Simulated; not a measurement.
# Pt(111) / 4.25 Å vacuum / Pt(111) under bias, part 2 of 2

How does Pt(111) / 4.25 Å vacuum / Pt(111) conduct as the bias rises, and where does the voltage fall?

unnamed code; plane-wave DFT, PBE, PAW files; density and current solved under bias between two reservoirs (Landauer), atoms on ideal sites; PAW set soft_1 (the session's first sound run).

So far. Step 2 (Under bias): The biased cycles converged, and the potential of a lead differs from one period to the next by at most 29 meV, within some hundredths of an eV as wanted.

### Step 4. The same junction, with changed settings: output.current_voltage.fermi_cutoff = 8

The run is repeated with changed settings as a check of sensitivity.

This step: plane-wave DFT, PBE, PAW files; density and current solved under bias between two reservoirs (Landauer), atoms on ideal sites; changed: output.current_voltage.fermi_cutoff = 8; PAW set soft_1.

File input.yaml:

```yaml
crystal:
  lattice:
    - [2.7731313745, 0.0, 0.0]
    - [-1.3865656872, 2.4016022183, 0.0]
    - [0.0, 0.0, 63.5350457142]
  atoms:
    - { symbol: Pt, position: [0.0, 0.0, 0.1101754145] }
    - { symbol: Pt, position: [0.3333333333, 0.6666666667, 0.1458132623] }
    - { symbol: Pt, position: [0.6666666667, 0.3333333333, 0.18145111] }
    - { symbol: Pt, position: [0.0, 0.0, 0.2170889578] }
    - { symbol: Pt, position: [0.3333333333, 0.6666666667, 0.2527268055] }
    - { symbol: Pt, position: [0.6666666667, 0.3333333333, 0.2883646533] }
    - { symbol: Pt, position: [0.0, 0.0, 0.324002501] }
    - { symbol: Pt, position: [0.3333333333, 0.6666666667, 0.3596403488] }
    - { symbol: Pt, position: [0.6666666667, 0.3333333333, 0.3952781965] }
    - { symbol: Pt, position: [0.0, 0.0, 0.4309160443] }
    - { symbol: Pt, position: [0.3333333333, 0.6666666667, 0.466553892] }
    - { symbol: Pt, position: [0.0, 0.0, 0.533446108] }
    - { symbol: Pt, position: [0.3333333333, 0.6666666667, 0.5690839557] }
    - { symbol: Pt, position: [0.6666666667, 0.3333333333, 0.6047218035] }
    - { symbol: Pt, position: [0.0, 0.0, 0.6403596512] }
    - { symbol: Pt, position: [0.3333333333, 0.6666666667, 0.675997499] }
    - { symbol: Pt, position: [0.6666666667, 0.3333333333, 0.7116353467] }
    - { symbol: Pt, position: [0.0, 0.0, 0.7472731945] }
    - { symbol: Pt, position: [0.3333333333, 0.6666666667, 0.7829110422] }
    - { symbol: Pt, position: [0.6666666667, 0.3333333333, 0.81854889] }
    - { symbol: Pt, position: [0.0, 0.0, 0.8541867377] }
    - { symbol: Pt, position: [0.3333333333, 0.6666666667, 0.8898245855] }
kpoints:
  mp_grid: { grid: [8, 8, 1] }
hamiltonian:
  xc: pbe
  pseudopotentials: { kind: paw, paw: { folder: soft_1 } }
scf:
  occupations: { method: fermi_dirac, width: 0.1 }
  max_iter: 80
output:
  current_voltage:
    leads: [[4, 5], [15, 16]]
    bias: [0.3, 0.6, 1.0, 1.5, 2.0]
    kmesh: [18, 18]
    de: 0.036
    electrode_ends: [10, 11]
    fermi_cutoff: 8
  write_potential: true
  write_density: true
  volumetric_format: npy
```

On the command line:

```
$ dft run input.yaml --threads 4 --pin off --max-ram 15360MiB --backend cpu --events-out ev --progress --plain --runs-dir out
```

Numbers of over 12 decimals in the logs are rounded to 6 here.

What it wrote:

```text
[...]
Crystal: 22 atoms, lattice volume = 423.141 Å³
Basis set: ecut = 420 eV, 8313 PW (Γ)
Bands: 238, of which v1, the nominal top of the filled ones, is band 198 counted from 1 (197 counted from 0)
Symmetry: 12 space group operations
[...]
k-points: 10 of 64
[...]
SCF iter   1: F=—  HF=-275549.005021 eV  |F-HF|=—  |Δ(HF+E_count)|=         —  Δρ=7.88e-2  dr2=5.76e1  ethr=3.10e-3  ⟨swp⟩=6.2  Hψ=8744  notcnv=0  defer=61
[...]
SCF iter  12: F=-275541.365714 eV  HF=-275541.365714 eV  |F-HF|=6.04e-8  |Δ(HF+E_count)|=   4.00e-8  Δρ=1.83e-6  dr2=6.40e-8  ethr=2.53e-11  ⟨swp⟩=12.6  Hψ=9437  notcnv=0
SCF 1 converged in 12 iterations: F = -275541.365714 eV  dr2 = 6.40e-8
[...]
bias +0 V, iteration  1: dr2 1.45e-1 eV, mean Fermi level 17.0823 eV
bias +0 V, iteration  2: dr2 4.18e-3 eV, mean Fermi level 17.0809 eV
bias +0 V, iteration  3: dr2 2.05e-3 eV, mean Fermi level 17.0833 eV
bias +0 V, iteration  4: dr2 2.99e-4 eV, mean Fermi level 17.0831 eV
bias +0 V, iteration  5: dr2 7.14e-5 eV, mean Fermi level 17.0839 eV
bias +0 V, iteration  6: dr2 8.88e-6 eV, mean Fermi level 17.0837 eV
bias +0 V, iteration  7: dr2 2.58e-6 eV, mean Fermi level 17.0838 eV
bias +0 V, iteration  8: dr2 4.23e-7 eV, mean Fermi level 17.0837 eV
bias +0 V, iteration  9: dr2 5.75e-8 eV, mean Fermi level 17.0837 eV
bias +0.3 V, iteration  1: dr2 8.00e2 eV, mean Fermi level 17.0911 eV
bias +0.3 V, iteration  2: dr2 1.53e2 eV, mean Fermi level 17.0859 eV
bias +0.3 V, iteration  3: dr2 2.52e-1 eV, mean Fermi level 17.0831 eV
bias +0.3 V, iteration  4: dr2 3.08e-2 eV, mean Fermi level 17.0843 eV
bias +0.3 V, iteration  5: dr2 1.78e-3 eV, mean Fermi level 17.0844 eV
bias +0.3 V, iteration  6: dr2 9.67e-5 eV, mean Fermi level 17.0843 eV
bias +0.3 V, iteration  7: dr2 9.07e-6 eV, mean Fermi level 17.0843 eV
bias +0.3 V, iteration  8: dr2 1.10e-6 eV, mean Fermi level 17.0842 eV
bias +0.3 V, iteration  9: dr2 5.63e-7 eV, mean Fermi level 17.0842 eV
bias +0.3 V, iteration 10: dr2 9.39e-8 eV, mean Fermi level 17.0842 eV
bias +0.6 V, iteration  1: dr2 1.46e-2 eV, mean Fermi level 17.0852 eV
bias +0.6 V, iteration  2: dr2 1.27e-3 eV, mean Fermi level 17.0847 eV
bias +0.6 V, iteration  3: dr2 1.25e-5 eV, mean Fermi level 17.0847 eV
bias +0.6 V, iteration  4: dr2 2.51e-6 eV, mean Fermi level 17.0846 eV
bias +0.6 V, iteration  5: dr2 4.43e-6 eV, mean Fermi level 17.0846 eV
bias +0.6 V, iteration  6: dr2 1.93e-7 eV, mean Fermi level 17.0846 eV
bias +0.6 V, iteration  7: dr2 4.53e-8 eV, mean Fermi level 17.0846 eV
bias +1 V, iteration  1: dr2 3.48e-2 eV, mean Fermi level 17.0862 eV
bias +1 V, iteration  2: dr2 7.27e-2 eV, mean Fermi level 17.0849 eV
bias +1 V, iteration  3: dr2 2.47e-3 eV, mean Fermi level 17.0854 eV
bias +1 V, iteration  4: dr2 1.64e-4 eV, mean Fermi level 17.0852 eV
bias +1 V, iteration  5: dr2 3.80e-5 eV, mean Fermi level 17.0853 eV
bias +1 V, iteration  6: dr2 4.55e-5 eV, mean Fermi level 17.0853 eV
bias +1 V, iteration  7: dr2 7.06e-5 eV, mean Fermi level 17.0853 eV
bias +1 V, iteration  8: dr2 1.38e-6 eV, mean Fermi level 17.0853 eV
bias +1 V, iteration  9: dr2 4.52e-6 eV, mean Fermi level 17.0853 eV
bias +1 V, iteration 10: dr2 7.10e-7 eV, mean Fermi level 17.0853 eV
bias +1 V, iteration 11: dr2 1.23e-7 eV, mean Fermi level 17.0853 eV
bias +1 V, iteration 12: dr2 3.19e-8 eV, mean Fermi level 17.0853 eV
bias +1.5 V, iteration  1: dr2 2.80e-1 eV, mean Fermi level 17.0892 eV
bias +1.5 V, iteration  2: dr2 6.31e0 eV, mean Fermi level 17.0880 eV
[...]
bias +2 V, iteration  6: dr2 1.04e-3 eV, mean Fermi level 17.0922 eV
bias +2 V, iteration  7: dr2 5.11e-3 eV, mean Fermi level 17.0923 eV
bias +2 V, iteration  8: dr2 3.58e-4 eV, mean Fermi level 17.0920 eV
bias +2 V, iteration  9: dr2 2.30e-4 eV, mean Fermi level 17.0919 eV
bias +2 V, iteration 10: dr2 3.38e-4 eV, mean Fermi level 17.0920 eV
bias +2 V, iteration 11: dr2 5.98e-5 eV, mean Fermi level 17.0920 eV
bias +2 V, iteration 12: dr2 1.15e-5 eV, mean Fermi level 17.0920 eV
bias +2 V, iteration 13: dr2 6.42e-6 eV, mean Fermi level 17.0920 eV
bias +2 V, iteration 14: dr2 2.34e-6 eV, mean Fermi level 17.0920 eV
bias +2 V, iteration 15: dr2 2.23e-6 eV, mean Fermi level 17.0920 eV
bias +2 V, iteration 16: dr2 1.94e-7 eV, mean Fermi level 17.0920 eV
bias +2 V, iteration 17: dr2 6.04e-8 eV, mean Fermi level 17.0920 eV
transmission: 137 of 1369 steps passed
transmission: 274 of 1369 steps passed
[...]
transmission: 1443 of 1443 steps passed
[...]
SCF converged after 12 iterations
Free energy (F): -275541.365714 eV
[...]
Internal energy: -275540.056388 eV  (E = F + TS)
E sigma→0 (E₀):  -275540.711051 eV
Entropy (-TS):   -1.309326 eV (-59.515 meV/atom)
Fermi energy:    17.078237 eV
[...]
--- Band table (eV; the first three rows and the last of 10) ---
  k-point 0: bands = [... 194 lower, 15.8577, 15.8577, 15.8764, 16.0441, 16.1669, 16.1669, 16.1680, 16.1680, ... 36 higher]
  k-point 1: bands = [... 194 lower, 15.7349, 15.8524, 15.9201, 15.9213, 16.0276, 16.1732, 16.2024, 16.2038, ... 36 higher]
  k-point 2: bands = [... 194 lower, 16.0716, 16.1264, 16.1276, 16.1800, 16.2889, 16.2904, 16.5719, 16.5740, ... 36 higher]
  k-point 9: bands = [... 194 lower, 17.1143, 17.1145, 17.1316, 17.1338, 21.0004, 21.0009, 21.0031, 21.0043, ... 36 higher]
--- Current–voltage curve ---
[...]
electrodes : end at 29.64 and 33.89 Å
  density    : 255 bands, filled at a thermal energy of 1.000e-1 eV; current at 300 K
[...]
At 0 V the conductance is 1.2452e-5 S, 1.8697e14 S/m².
```

Elapsed: 18 min, on 4 threads of Arm Neoverse V2, shared host; peak memory 3.2 GiB.

Numbers from this step:

* I/V at the lowest positive bias, per cell: 0.1527 G₀

Cell area 6.660 Å². Current through one cell, I against bias:

| bias (V) | current through one cell, I (μA) |
| --- | --- |
| 0.000 | 0 |
| 0.300 | 3.55 |
| 0.600 | 7.12 |
| 1.000 | 11.8 |
| 1.500 | 17.7 |
| 2.000 | 23.8 |

Curves for up to five of the biases; the window between the two Fermi levels is ±V/2. Table of transmission per spin, zone mean by energy, zero at the mean Fermi level; read off at these points:

| energy (eV) | 0 V | 0.3 V | 0.6 V | 1.5 V | 2 V |
| --- | --- | --- | --- | --- | --- |
| -1.224 | - | - | - | - | 0.165 |
| -1.116 | - | - | - | - | 0.167 |
| -1.044 | - | - | - | - | 0.179 |
| -0.936 | - | - | - | 0.160 | 0.188 |
| -0.828 | - | - | - | 0.164 | 0.148 |
| -0.720 | - | - | - | 0.184 | 0.133 |
| -0.648 | - | - | - | 0.198 | 0.139 |
| -0.540 | - | - | 0.244 | 0.166 | 0.168 |
| -0.432 | - | - | 0.180 | 0.147 | 0.171 |
| -0.360 | - | 0.239 | 0.176 | 0.165 | 0.156 |
| -0.252 | - | 0.208 | 0.182 | 0.170 | 0.145 |
| -0.144 | 0.221 | 0.179 | 0.173 | 0.171 | 0.162 |
| -0.036 | 0.174 | 0.165 | 0.147 | 0.132 | 0.171 |
| 0.000 | 0.152 | 0.156 | 0.144 | 0.129 | 0.162 |
| 0.036 | 0.150 | 0.140 | 0.139 | 0.130 | 0.150 |
| 0.108 | 0.153 | 0.129 | 0.142 | 0.133 | 0.169 |
| 0.144 | 0.128 | 0.120 | 0.141 | 0.141 | 0.152 |
| 0.252 | - | 0.130 | 0.128 | 0.144 | 0.128 |
| 0.360 | - | 0.121 | 0.126 | 0.136 | 0.149 |
| 0.432 | - | - | 0.124 | 0.140 | 0.165 |
| 0.540 | - | - | 0.120 | 0.144 | 0.160 |
| 0.648 | - | - | - | 0.137 | 0.161 |
| 0.720 | - | - | - | 0.133 | 0.155 |
| 0.828 | - | - | - | 0.146 | 0.141 |
| 0.936 | - | - | - | 0.127 | 0.136 |
| 1.044 | - | - | - | - | 0.156 |
| 1.116 | - | - | - | - | 0.121 |
| 1.224 | - | - | - | - | 0.115 |

Open channels of the leads at 0 V, zone mean against energy, zero at the Fermi level:

```
energy (eV)  channels left  channels right
     -0.216           2.06            2.06
     -0.180           2.08            2.08
     -0.144           2.04            2.04
     -0.108           1.93            1.93
     -0.072           1.90            1.90
     -0.036           1.91            1.91
      0.000           1.84            1.84
      0.036           1.79            1.79
      0.072           1.72            1.72
      0.108           1.60            1.60
      0.144           1.44            1.44
      0.180           1.23            1.23
      0.216           1.16            1.16
```

Table of Hartree potential energy less that at 0 V, planar mean by z:

```csv
z (Å),0.3 V (eV),0.6 V (eV),1 V (eV),1.5 V (eV),2 V (eV)
0,-0.00243,-0.0018,-0.00185,0.0018,0.00412
5,0.134,0.270,0.450,0.676,0.904
10,0.150,0.300,0.500,0.751,1.01
15,0.146,0.292,0.487,0.730,0.977
20,0.144,0.287,0.478,0.714,0.947
25,0.147,0.295,0.493,0.734,0.970
30,0.143,0.286,0.474,0.676,0.864
35,-0.137,-0.276,-0.463,-0.693,-0.919
40,-0.143,-0.287,-0.479,-0.715,-0.945
45,-0.147,-0.296,-0.493,-0.737,-0.976
50,-0.149,-0.298,-0.496,-0.743,-0.987
55,-0.149,-0.299,-0.497,-0.745,-0.990
60,-0.100,-0.197,-0.327,-0.482,-0.642
```

The conductance at 0 V is unchanged within 0.05 %.

### Step 5. Results

* conductance at 0 V: 1.9e14 S/m²
* current density at 0.3 V: 5.33e13 A/m²
* current density at 0.6 V: 1.07e14 A/m²
* current density at 1 V: 1.77e14 A/m²
* current density at 1.5 V: 2.66e14 A/m²
* current density at 2 V: 3.57e14 A/m²
* voltage drop at 2 V: 1.90 V

The junction passes 3.6e14 A/m² at 2 V and has a conductance of 1.9e14 S/m² at 0 V. With 0.16 G0 per surface cell the junction lies between tunnelling and contact. 95.2 % of the bias falls between the cuts in the two leads at 2 V, the rest at the reservoirs. I/V changes by a factor of 1.0 from 0.3 to 2 V: the curve is close to ohmic. At such a bias the atoms are still frozen at their places and the functional is that of the ground state; both are approximations. On every other k-point the current differs by up to 5.9 % (at 0.3 V), a sign, though no proof, that the mesh serves. Spin-orbit coupling is left out, which matters for Pt.

[Logs are printed without paths, hosts, clocks, repeated set-up lines and the standing remarks that a program may print on its own settings, such as how far it seeks lower states.]

[Hosts, paths, dates, database ids (printed as entryN), source tags and the programs' standing remarks are cut or masked in the printed files.]
